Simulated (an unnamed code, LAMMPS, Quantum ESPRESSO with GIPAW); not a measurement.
# From 11B NMR to local structure in P6B6O24

The model is a borophosphate glass of 36 atoms, P6B6O24, relaxed by DFT. Its 11B parameters were calculated by GIPAW (PBE, shifts against BF3·OEt2), field gradients by PAW.

Simulated spectrum: 11B fast MAS, 20 T (273.3 MHz), central transition to second order, lines broadened by 1.8 ppm; rigid lattice, with dipolar and J couplings and satellite transitions left out.

| δ (ppm) | intensity |
| --- | --- |
| 17.2 | 0.00 |
| 16.4 | 0.00 |
| 15.5 | 0.00 |
| 14.6 | 0.00 |
| 13.8 | 0.00 |
| 12.9 | 0.00 |
| 12.0 | 0.01 |
| 11.2 | 0.01 |
| 10.3 | 0.03 |
| 9.4 | 0.11 |
| 8.6 | 0.20 |
| 7.7 | 0.24 |
| 6.8 | 0.22 |
| 6.0 | 0.21 |
| 5.1 | 0.27 |
| 4.4 | 0.31 |
| 4.2 | 0.30 |
| 3.3 | 0.21 |
| 2.5 | 0.09 |
| 1.6 | 0.04 |
| 0.7 | 0.03 |
| -0.1 | 0.04 |
| -1.0 | 0.12 |
| -1.9 | 0.37 |
| -2.7 | 0.63 |
| -3.6 | 0.91 |
| -4.1 | 1.00 |
| -4.5 | 0.95 |
| -5.3 | 0.57 |
| -6.2 | 0.17 |
| -7.1 | 0.04 |
| -7.9 | 0.02 |
| -8.8 | 0.01 |
| -9.7 | 0.01 |
| -10.5 | 0.01 |
| -11.4 | 0.01 |
| -12.3 | 0.00 |
| -13.1 | 0.00 |

Well-separated maxima, weaker and overlapping ones left out (ppm: height): 4.4: 0.31, -4.1: 1.00.

| line | δ_iso (ppm) | span on the shift scale (ppm) | \|C_Q\| (MHz) | η_Q |
| --- | --- | --- | --- | --- |
| 1 | 9.6 | 48.5 | 2.39 | 0.46 |
| 2 | 5.8 | 51.9 | 1.97 | 0.73 |
| 3 | -2.0 | 18.7 | 0.92 | 0.91 |
| 4 | -3.2 | 38.9 | 1.43 | 0.29 |
| 5 | -3.8 | 10.8 | 0.77 | 0.14 |
| 6 | -4.8 | 15.7 | 0.71 | 0.83 |

Q: Sort the B atoms by their surroundings.

In the model: B[3]: lines 1, 2; B[4]: lines 3, 4, 5, 6. The classes stand apart in shift or in quadrupolar coupling.

| atom | surroundings | further | mean bond (Å) | bridge angle (°) | δ_iso (ppm) |
| --- | --- | --- | --- | --- | --- |
| B10 | B[3] | next 1 B, 2 P | 1.383 | 134 | 9.6 |
| B9 | B[3] | next 1 B, 2 P | 1.381 | 142 | 5.8 |
| B7 | B[4] | next 2 B, 2 P | 1.490 | 136 | -2.0 |
| B12 | B[4] | next 1 B, 3 P | 1.480 | 133 | -3.2 |
| B8 | B[4] | next 4 P | 1.480 | 137 | -3.8 |
| B11 | B[4] | next 1 B, 3 P | 1.478 | 143 | -4.8 |

Higher coordination shields B: the mean shift drops by 11 ppm for each further neighbour. Planar BO3 has the far larger coupling (P_Q 2.3 against 1.0 MHz), which broadens its line and pulls it towards the narrow BO4 line, the more so the weaker the magnet. The shares of structural units belong to this one small cell, cooled at 20 K/ps, and are not those of a real glass; strain and the lack of motion tend to raise C_Q of tetrahedral and modifier sites. The response used a single k-point, (¼, ¼, ¼). In tests on three oxide cells of about 25 atoms that left errors of 1 to 3.5 ppm on Si and Al, under 1 ppm on B, Li and H and 5 to 12 ppm on O (r.m.s., against a shifted 2×2×2 mesh); other nuclei were not tested. Spans missed by up to 10 ppm on Si and Al and by tens of ppm on O, so none are given for anions. The reference line of 11B has a scatter of 0.19 ppm.

Wall times in the study that this comes from, which may hold more runs than are used here (PBE, BPO4, 36 atoms), on shared hosts:

| program | run | k-mesh | cutoff | hardware | wall time |
| --- | --- | --- | --- | --- | --- |
| unnamed code | SCF and fields at the nuclei | 2×2×2 | 420 eV | 4 threads of Arm Neoverse V1 | 15 s |

Each time is that of one step. Some steps read the files of earlier runs, which need not all be listed here.

[Hosts, paths, dates, database ids (printed as entryN), source tags and the programs' standing remarks are cut or masked in the printed files.]

[Where a shifted k mesh is named, it is that of the shielding runs; field gradients and relaxations by the unnamed code can have run on the unshifted mesh.]

[This study's Quantum ESPRESSO runs used a patched development version (8.0dev).]
